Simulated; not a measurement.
# The 1T-ZrS2 bilayer (AA) under a gate, part 3 of 3

Wanted: Fermi level and gate voltage of the 1T-ZrS2 bilayer (AA) as it is charged.

Plane-wave DFT, PBE-D3(BJ), built-in PAW (the session's first sound run).

So far. Step 8 (Gated layer, added electrons -1×10¹³ per cm², start …): Against the uncharged case this takes -1.28 V.

**9. Gated layer, added electrons -3×10¹³ per cm², start atoms**

input.yaml reads:

```yaml
crystal:
  lattice:
    - [3.6408520221, 0.0, 0.0]
    - [-1.8204260111, 3.1530703426, 0.0]
    - [0.0, 0.0, 47.968657843]
  atoms:
    - { symbol: S, position: [0.6666666667, 0.3333333333, 0.4096424808] }
    - { symbol: Zr, position: [0.0, 0.0, 0.4401171303] }
    - { symbol: S, position: [0.3333333333, 0.6666666667, 0.4705352223] }
    - { symbol: S, position: [0.6666666667, 0.3333333333, 0.5294647777] }
    - { symbol: Zr, position: [0.0, 0.0, 0.5598828697] }
    - { symbol: S, position: [0.3333333333, 0.6666666667, 0.5903575192] }
  periodic: [true, true, false]
  symmetry: { detect: true }
total_charge: 0.03444
kpoints:
  mp_grid: { grid: [48, 48, 1] }
hamiltonian:
  xc: pbe
  dispersion: d3bj
scf:
  occupations: { method: fermi_dirac, width: 0.02585 }
  convergence: { dr2_threshold: 1.0e-10 }
output:
  forces: true
  eigenvalues: true
  write_potential: true
  write_density: true
  volumetric_format: npy
external_charges:
  - { charge: 0, barrier: 10, axis: 3, height: 31.819, sigma: 0.25 }
  - { charge: -0.03444, axis: 3, height: 33.319, sigma: 0.5 }
```

Launch:

```sh
$ dft run input.yaml --threads 4 --pin off --max-ram 16384MiB --backend cpu --events-out ev --progress --plain --runs-dir out
```

Numbers of over 12 decimals in the logs are rounded to 6 here.

Output:

```text
[...]
Crystal: 6 atoms, lattice volume = 550.674 Å³
Basis set: ecut = 420 eV, 10625 PW (Γ), exchange–correlation on 50×50×648 points (8 copies of the dense FFT grid, shifted against one another)
Bands: 30, of which v1, the nominal top of the filled ones, is band 24 counted from 1 (23 counted from 0)
Symmetry: 6 space group operations
k-points: 217 of 2304 (time reversal used)
[...]
--- Band table (eV; the first three rows and the last of 217) ---
  k-point 0: bands = [... 20 lower, -7.6042, -7.6042, -7.4636, -7.4636, -5.8803, -5.8803, -5.7733, -5.7733, ... 2 higher]
  k-point 1: bands = [... 20 lower, -7.6351, -7.6198, -7.4974, -7.4781, -5.8720, -5.8624, -5.7647, -5.7552, ... 2 higher]
  k-point 2: bands = [... 20 lower, -7.7068, -7.6641, -7.5918, -7.5199, -5.8518, -5.8108, -5.7435, -5.7031, ... 2 higher]
  k-point 216: bands = [... 20 lower, -9.3007, -9.2868, -9.2224, -8.9355, -5.1171, -4.9938, -4.4659, -4.4511, ... 2 higher]
[key lines of the parts left out:]
SCF converged after 14 iterations
Free energy (F): -11986.770276 eV
Fermi energy:    -7.551828 eV
```

Elapsed: 4.8 min, on 4 threads of Arm Neoverse N1, shared host; peak memory 2.7 GiB.

Against the uncharged case this takes -2.84 V.

**10. Gated layer, added electrons -6×10¹³ per cm²**

input.yaml, the sections that differ from step 9:

```yaml
total_charge: 0.068879
kpoints:
  mp_grid: { grid: [48, 48, 1] }
  band_path:
    path: [[0, 0, 0], [0.5, 0, 0], [0.33333333, 0.33333333, 0], [0, 0, 0]]
    npoints: 16
output:
  forces: true
  eigenvalues: true
  dos: { projected: true, e_range: [-3, 3], de: 0.01 }
  write_potential: true
  write_density: true
  volumetric_format: npy
  elf: true
external_charges:
  - { charge: 0, barrier: 10, axis: 3, height: 31.819, sigma: 0.25 }
  - { charge: -0.068879, axis: 3, height: 33.319, sigma: 0.5 }
# crystal, hamiltonian, scf: as in step 9
```

Output:

```text
[...]
Crystal: 6 atoms, lattice volume = 550.674 Å³
Basis set: ecut = 420 eV, 10625 PW (Γ), exchange–correlation on 50×50×648 points (8 copies of the dense FFT grid, shifted against one another)
Bands: 30, of which v1, the nominal top of the filled ones, is band 24 counted from 1 (23 counted from 0)
Symmetry: 6 space group operations
k-points: 217 of 2304 (time reversal used)
[...]
--- Band table (eV; the first three rows and the last of 217) ---
  k-point 0: bands = [... 20 lower, -8.7523, -8.7523, -8.5529, -8.5529, -7.0337, -7.0337, -6.8530, -6.8530, ... 2 higher]
  k-point 1: bands = [... 20 lower, -8.7817, -8.7677, -8.5865, -8.5676, -7.0254, -7.0157, -6.8444, -6.8349, ... 2 higher]
  k-point 2: bands = [... 20 lower, -8.8352, -8.8116, -8.6798, -8.6096, -7.0050, -6.9641, -6.8234, -6.7830, ... 2 higher]
  k-point 216: bands = [... 20 lower, -10.4259, -10.4040, -10.2652, -10.0346, -6.2677, -6.0750, -5.6064, -5.5849, ... 2 higher]
[key lines of the parts left out:]
SCF converged after 16 iterations
Free energy (F): -11986.438551 eV
Fermi energy:    -8.690067 eV
```

Elapsed: 6 min, on 4 threads; peak memory 2.8 GiB.

The density of states has structure finer than the step of the table below, so its rows give means over 0.1 eV, whole bins alone (the curve runs from -3 to 1.99 eV). Peaks (eV: height): -2.44: 15.0, -2.41: 16.8, -2.28: 15.0, -2.22: 17.1, -2.10: 15.6, -1.96: 10.4, -0.79: 10.2.

The density of states by energy, zero at the Fermi level; means over each step:

```tsv
energy (eV)	density of states (states/eV a cell)
-2.9	5.24
-2.8	6.21
-2.7	4.51
-2.6	5.41
-2.5	8.02
-2.4	12.9
-2.3	9.24
-2.2	10.1
-2.1	8.71
-2.0	8.86
-1.9	7.89
-1.8	5.34
-1.7	5.45
-1.6	3.09
-1.5	3.07
-1.4	5.44
-1.3	6.63
-1.2	5.78
-1.1	6.19
-1.0	6.39
-0.9	5.87
-0.8	7.84
-0.7	5.01
-0.6	4.95
-0.5	4.20
-0.4	2.19
-0.3	2.11
-0.2	2.16
-0.1	3.82
0.0	0.809
0.1	0.260
0.2	3.2e-4
0.3	0
0.4	0
0.5	0
0.6	0
0.7	0
0.8	0
0.9	0
1.0	3.2e-4
1.1	0.986
1.2	1.22
1.3	2.13
1.4	2.62
1.5	2.85
1.6	3.13
1.7	4.35
1.8	4.21
1.9	5.06
```

Against the uncharged case this takes -5.14 V.

**11. Gated layer, added electrons -10×10¹³ per cm²**

input.yaml, as its differences from that of step 10:

```diff
@@ -14,3 +14,3 @@
   symmetry: { detect: true }
-total_charge: 0.068879
+total_charge: 0.114799
 kpoints:
@@ -36,2 +36,2 @@
   - { charge: 0, barrier: 10, axis: 3, height: 31.819, sigma: 0.25 }
-  - { charge: -0.068879, axis: 3, height: 33.319, sigma: 0.5 }
+  - { charge: -0.114799, axis: 3, height: 33.319, sigma: 0.5 }
```

Output:

```text
[...]
Crystal: 6 atoms, lattice volume = 550.674 Å³
Basis set: ecut = 420 eV, 10625 PW (Γ), exchange–correlation on 50×50×648 points (8 copies of the dense FFT grid, shifted against one another)
Bands: 30, of which v1, the nominal top of the filled ones, is band 24 counted from 1 (23 counted from 0)
Symmetry: 6 space group operations
k-points: 217 of 2304 (time reversal used)
[...]
k-point 0: bands = [... 20 lower, -10.2980, -10.2980, -10.0105, -10.0105, -8.5822, -8.5822, -8.3020, -8.3020, ... 2 higher]
  k-point 1: bands = [... 20 lower, -10.3189, -10.3133, -10.0437, -10.0253, -8.5739, -8.5642, -8.2935, -8.2840, ... 2 higher]
  k-point 2: bands = [... 20 lower, -10.3569, -10.3272, -10.1361, -10.0673, -8.5534, -8.5126, -8.2725, -8.2323, ... 2 higher]
  k-point 216: bands = [... 20 lower, -11.9461, -11.8998, -11.6601, -11.4982, -7.8147, -7.5245, -7.1444, -7.1187, ... 2 higher]
[key lines of the parts left out:]
SCF converged after 17 iterations
Free energy (F): -11985.881791 eV
Fermi energy:    -10.182105 eV
```

Wall time 5.9 min (4 threads); peak memory 2.7 GiB; 23 min of CPU time.

Against the uncharged case this takes -8.18 V.

**12. The series together**

This step: plane-wave DFT, PBE-D3(BJ), built-in PAW; charging by gates.

The potential behind each gate is read from every run and counted from the uncharged case.

Voltage on the gate against the layer's Fermi level, from the uncharged case. The gate voltage by added electrons:

```tsv
added electrons (10¹³ per cm²)	gate voltage (V)
-10.00	-8.18
-6.00	-5.14
-3.00	-2.84
-1.00	-1.28
0.00	0
1.00	1.26
3.00	2.77
6.00	4.98
10.00	7.86
```

Charge step over voltage step between neighbouring densities. Total capacitance against added electrons:

```tsv
added electrons (10¹³ per cm²)	total capacitance (µF/cm²)
-8.00	2.10
-4.50	2.09
-2.00	2.05
-0.50	1.26
0.50	1.27
2.00	2.12
4.50	2.17
8.00	2.23
```

Work function of the face away from the gate. Table of work function of the far face by added electrons:

```tsv
added electrons (1e13 /cm²)	work function of the far face (eV)
-10.00	6.31
-6.00	6.37
-3.00	6.39
-1.00	6.37
0.00	5.89
1.00	5.42
3.00	5.42
6.00	5.42
10.00	5.42
```

By hand: 10¹³ electrons per cm² are 0.001 e/Å², which by Gauss's law end a field of 0.181 V/Å. At 10×10¹³ holes per cm² the field towards a gate is 1.810 V/Å, which over the 5 Å from the outer atoms would drop 9.05 V; the run needs 8.18 V.

**13. Varying the input**

This step: plane-wave DFT, PBE-D3(BJ), built-in PAW, but for the change named below.

A run with a changed input: it repeats the earlier run at 1 × 10¹³ added electrons per cm² with scf.convergence.dr2_threshold from 1e-10 to 1e-06 and magnetization to spin_polarized: true.

input.yaml reads:

```yaml
crystal:
  lattice:
    - [3.6408520221, 0.0, 0.0]
    - [-1.8204260111, 3.1530703426, 0.0]
    - [0.0, 0.0, 47.968657843]
  atoms:
    - { symbol: S, position: [0.6666666667, 0.3333333333, 0.4096424808], spin: 1.0 }
    - { symbol: Zr, position: [0.0, 0.0, 0.4401171303], spin: -0.5 }
    - { symbol: S, position: [0.3333333333, 0.6666666667, 0.4705352223], spin: -4.0 }
    - { symbol: S, position: [0.6666666667, 0.3333333333, 0.5294647777], spin: 2.0 }
    - { symbol: Zr, position: [0.0, 0.0, 0.5598828697], spin: -4.0 }
    - { symbol: S, position: [0.3333333333, 0.6666666667, 0.5903575192], spin: 0.5 }
  periodic: [true, true, false]
  symmetry: { detect: true }
total_charge: -0.01148
kpoints:
  mp_grid: { grid: [48, 48, 1] }
hamiltonian:
  xc: pbe
  dispersion: d3bj
scf:
  occupations: { method: fermi_dirac, width: 0.02585 }
  convergence: { dr2_threshold: 1.0e-06 }
output:
  forces: true
  eigenvalues: true
  write_potential: true
  write_density: true
  volumetric_format: npy
external_charges:
  - { charge: 0, barrier: 10, axis: 3, height: 31.819, sigma: 0.25 }
  - { charge: 0.01148, axis: 3, height: 33.319, sigma: 0.5 }
magnetization:
  spin_polarized: true
```

Output:

```text
Warning: where an SCF of this run starts from atoms to list the orders of its open shells, S (site 2, from 0) starts with -2.00 μB on its 3p shell, in the place of the -4.00 μB that the deck gives it: its open shells can hold no more by Hund's first rule. To start from spheres of the given moment, type scf.initial_density.shell_occupations: []
[...]
Warning: scf.convergence.dr2_threshold = 1e-6 eV is looser than this run's default, which is 1e-7 eV or tighter. The error in the forces grows as the threshold's square root, so leave the key out unless less accurate forces are enough
[...]
Crystal: 6 atoms, lattice volume = 550.674 Å³
Basis set: ecut = 420 eV, 10625 PW (Γ), exchange–correlation on 50×50×648 points (8 copies of the dense FFT grid, shifted against one another)
Bands: 37, of which v1, the nominal top of the filled ones, is band 24 counted from 1 (23 counted from 0)
Symmetry: 6 space group operations
[...]
k-points: 217 of 2304 (time reversal used)
[...]
Starting moments: Σ|m| = 12 μB on 6 of 6 sites
[...]
SCF iter   1: F=—  HF=-11985.363383 eV  |F-HF|=—  |Δ(HF+E_count)|=         —  Δρ=2.22e-2 (↑1.92e-2 ↓2.22e-2)  dr2=3.49e0  dr2_m=1.72e0  M=-0.011 μB ∫|m|=0.615 μB  β_m=0.30  ethr=3.10e-3  ⟨swp⟩=15.4  Hψ=135647  notcnv=0  defer=27
[...]
spin=Collinear: LDOS preconditioning applied to the charge; magnetization (m = ρ↑ − ρ↓) channel mixes plain (no charge-response kernel on spin).
SCF iter   2: F=—  HF=-11985.772755 eV  |F-HF|=—  |Δ(HF+E_count)|=   4.09e-1  Δρ=1.55e-2 (↑1.31e-2 ↓1.55e-2)  dr2=7.64e-1  dr2_m=8.88e-1  M=-0.011 μB ∫|m|=0.501 μB  β_m=0.46  ethr=3.10e-3  ⟨swp⟩=2.6  Hψ=29065  notcnv=0  defer=2779
[...]
SCF iter  13: F=-11987.085054 eV  HF=-11987.085054 eV  |F-HF|=8.57e-10  |Δ(HF+E_count)|=   1.21e-8  Δρ=7.55e-8 (↑7.55e-8 ↓6.26e-8)  dr2=5.86e-11  dr2_m=1.85e-11  M=-0.000 μB ∫|m|=0.000 μB  ethr=1.00e-12  ⟨swp⟩=26.0  Hψ=177721  notcnv=0
SCF 1 converged in 13 iterations: F = -11987.085054 eV  dr2 = 5.86e-11
[...]
WARN: the starting moments were not kept: the SCF closed with an absolute magnetisation of 7.9e-6 μB, where they sum to 12 μB in size (6 sites). That is at most 0.1 of that sum. Measured as dr2_m measures the in/out step, that magnetisation stands 2.8e-12 eV from none, at or under the dr2_threshold of 1.0e-6 eV: it is no larger than a step whose dr2_m would equal this threshold. The system may hold no moment; this SC [...]
[...]
SCF converged after 13 iterations
Magnetization: -0.0000 μB (24.0057 up, 24.0057 down)
Absolute magnetization: 0.0000 μB (∫|ρ↑−ρ↓|, with the PAW one-centre terms)
[...]
Per-site moments (μB) at R_I (Å): [(-5.83089215137643e-7, 1.056156), (-2.3517073442761987e-7, 1.055518), (1.082771241178235e-6, 1.055518), (2.0113572840591288e-7, 1.055518), (-6.404920940479646e-7, 1.055518), (8.548745039168637e-7, 1.056156)]
Free energy (F): -11987.085054 eV
[...]
Internal energy: -11987.084167 eV  (E = F + TS)
E sigma→0 (E₀):  -11987.084610 eV
Entropy (-TS):   -0.000887 eV (-0.148 meV/atom)
Fermi energy:    -5.018201 eV
[...]
--- Forces (eV/Å), atoms and charges each counted from 1 ---
  atom   1  S      0.00000000     0.00000000     0.00134065
  atom   2  Zr    -0.00000000     0.00000000    -0.00478014
  atom   3  S     -0.00000000     0.00000000     0.00629749
  atom   4  S      0.00000000     0.00000000     0.01191620
  atom   5  Zr     0.00000000     0.00000000    -0.04850789
  atom   6  S     -0.00000000     0.00000000     0.03047510
  external charge   1     0.00000000     0.00000000     0.00429738
  external charge   2     0.00000000     0.00000000    -0.00103848
  max |Σ_I F_I| component, the external charges' with the atoms': 2.90e-7 eV/Å
--- Band table (eV; the first three rows and the last of 434) ---
  k-point 0 ↑: bands = [... 20 lower, -6.1087, -6.1087, -5.9989, -5.9989, -4.3730, -4.3730, -4.3188, -4.3188, ... 9 higher]
  k-point 1 ↑: bands = [... 20 lower, -6.1404, -6.1244, -6.0329, -6.0133, -4.3650, -4.3553, -4.3101, -4.3006, ... 9 higher]
  k-point 2 ↑: bands = [... 20 lower, -6.2201, -6.1690, -6.1285, -6.0547, -4.3453, -4.3040, -4.2887, -4.2482, ... 9 higher]
  k-point 216 ↓: bands = [... 20 lower, -7.8251, -7.8080, -7.7940, -7.4647, -3.6157, -3.5357, -2.9756, -2.9684, ... 9 higher]
```

The job ended after 39 min (4 threads; peak memory 8.1 GiB; 2.6 h of CPU time).

Numbers from this step:

```yaml
energy_at_zero_smearing: -11987.0846 eV
potential_beyond_the_upper_barrier_and_gate_less_the_barrier_from_the_fermi_level: 4.616 eV
```

```tsv
quantity	this run	earlier run	difference
potential beyond the upper barrier and gate, less the barrier, from the Fermi level (eV)	4.616	4.616	0
```

Nothing in the table moves by 0.01 in its unit. The run took 13 SCF cycles against 15.

**14. Varying the input**

This step: plane-wave DFT, PBE-D3(BJ), built-in PAW.

An input spoilt on purpose, to show how the run answers: it repeats the earlier run at 1 × 10¹³ added electrons per cm² with scf.occupations from method: fermi_dirac, width: 0.02585 removed, and scf.max_iter set to 60.

input.yaml, the sections that differ from step 13:

```yaml
crystal:
  lattice:
    - [3.6408520221, 0.0, 0.0]
    - [-1.8204260111, 3.1530703426, 0.0]
    - [0.0, 0.0, 47.968657843]
  atoms:
    - { symbol: S, position: [0.6666666667, 0.3333333333, 0.4096424808] }
    - { symbol: Zr, position: [0.0, 0.0, 0.4401171303] }
    - { symbol: S, position: [0.3333333333, 0.6666666667, 0.4705352223] }
    - { symbol: S, position: [0.6666666667, 0.3333333333, 0.5294647777] }
    - { symbol: Zr, position: [0.0, 0.0, 0.5598828697] }
    - { symbol: S, position: [0.3333333333, 0.6666666667, 0.5903575192] }
  periodic: [true, true, false]
  symmetry: { detect: true }
scf:
  convergence: { dr2_threshold: 1.0e-10 }
  max_iter: 60
# total_charge, kpoints, hamiltonian, output, external_charges: as in step 13
# magnetization: removed
```

Output:

```text
Error: YAML parse error: `scf.occupations.method` is required: fixed only where the cell keeps a band gap throughout the run, explicit beside scf.occupations.values (under evaluate: without them), else a smearing such as fermi_dirac (scf.occupations.width is optional; its entry in the input reference gives the default)
```

It took 0.03 s on 4 threads; peak memory 0.023 GiB.

The program refused the input before any cycle.

The program's message: “Error: YAML parse error: `scf.occupations.method` is required: fixed only where the cell keeps a band gap throughout the run, explicit beside scf.occupations.values (under evaluate: without them), els …”

The fault put into the input: no occupation method.

**15. Summary of results**

| Property | Result |
| --- | --- |
| gap with uncharged gates | 1.01 eV |
| gate voltage at 10×10¹³ holes per cm² | -8.18 V |
| gate voltage at 10×10¹³ electrons per cm² | +7.86 V |
| total capacitance near 8×10¹³ holes per cm² | 2.10 µF/cm² |

What this shows: Putting 10×10¹³ holes per cm² on the layer takes -8.18 V on the gate; how far the Fermi level moves against the bands is taken for single layers without spin and with an even electron count alone. Between the first holes and the first electrons the voltage runs over 2.53 V: the drop across the plates for that charge, plus the way of the Fermi level through the region of the 1.01 eV gap. The zero of the voltage lies where the smearing puts the uncharged Fermi level. Plates 5 Å apart would give 1.77 µF/cm² in vacuum; the computed total runs from 1.3 to 2.23 µF/cm². A value over that of the plates means that the screening charge has its centre outside the outer atoms; a low density of states works the other way. Few carriers sample few k-points, so the slopes at the lowest densities depend on the mesh and on the temperature. The gates are charged sheets behind model barriers, not atoms. Spin-orbit coupling is left out.

[Logs are printed without paths, hosts, clocks, repeated set-up lines and the standing remarks that a program may print on its own settings, such as how far it seeks lower states.]

[Hosts, paths, dates, database ids (printed as entryN), source tags and the programs' standing remarks are cut or masked in the printed files.]

[Maps of the electrostatic potential energy from the program leave out the sawtooth potential of an applied field or a dipole correction, so their vacuum need not be flat; planar profiles and work functions include it.]
